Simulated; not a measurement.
Records of electronic-structure calculations.

## SrLi2MgP2 (built on the sites of a database entry of SrLiP): relaxing the cell for a phonon run

It takes space group P-3m1 (No. 164, trigonal). Conventional cell: a = 4.248 Å, b = 4.248 Å, c = 7.156 Å, α = 90.00°, β = 90.00°, γ = 120.00°. Li has 4 P at 2.49 to 2.67 Å and 3 Mg at 2.69 Å and 3 Li at 3.31 Å and 3 Sr at 3.48 Å nearest. Nearest to Mg lie 6 Li at 2.69 Å and 6 P at 2.90 Å. Nearest to Sr lie 6 P at 3.18 Å and 6 Li at 3.48 Å. P has 4 Li at 2.49 to 2.67 Å and 3 Mg at 2.90 Å and 3 Sr at 3.18 Å nearest. Farther neighbours are not listed.

```
method                                       : DFT PBE, scalar-relativistic, plane waves, norm-conserving pseudopotentials
program                                      : unnamed code
settings of one run                          : cutoff 1142.88 eV, 6×6×4 k-mesh, fixed occupations
cost                                         : 4 runs, 26 s in all on 8 threads of Intel Xeon Platinum 8488C (Sapphire Rapids), shared host (the runs of this entry)
notes                                        : The structure was built from a prototype and need not be the compound’s stable phase. The starting cell was built on a prototype and not taken from a measurement, so the phase need not exist.
space group after relaxation (within 0.01 Å) : P-3m1
lattice constant a                           : 4.248 Å
lattice constant b                           : 4.248 Å
lattice constant c                           : 7.156 Å
volume per atom                              : 18.6 Å³
gap on the k-mesh                            : 0.804 eV
```

The largest force component left is 0.89 meV/Å and the pressure is 0.001 GPa, within the tolerances set. The cell now holds 18.63 Å³/atom. The relaxation keeps the symmetry of its start, so it says nothing on stability against lower symmetry.

[Logs are printed without paths, hosts, clocks, repeated set-up lines and the standing remarks that a program may print on its own settings, such as how far it seeks lower states.]

[Hosts, paths, dates, database ids (printed as entryN), source tags and the programs' standing remarks are cut or masked in the printed files.]
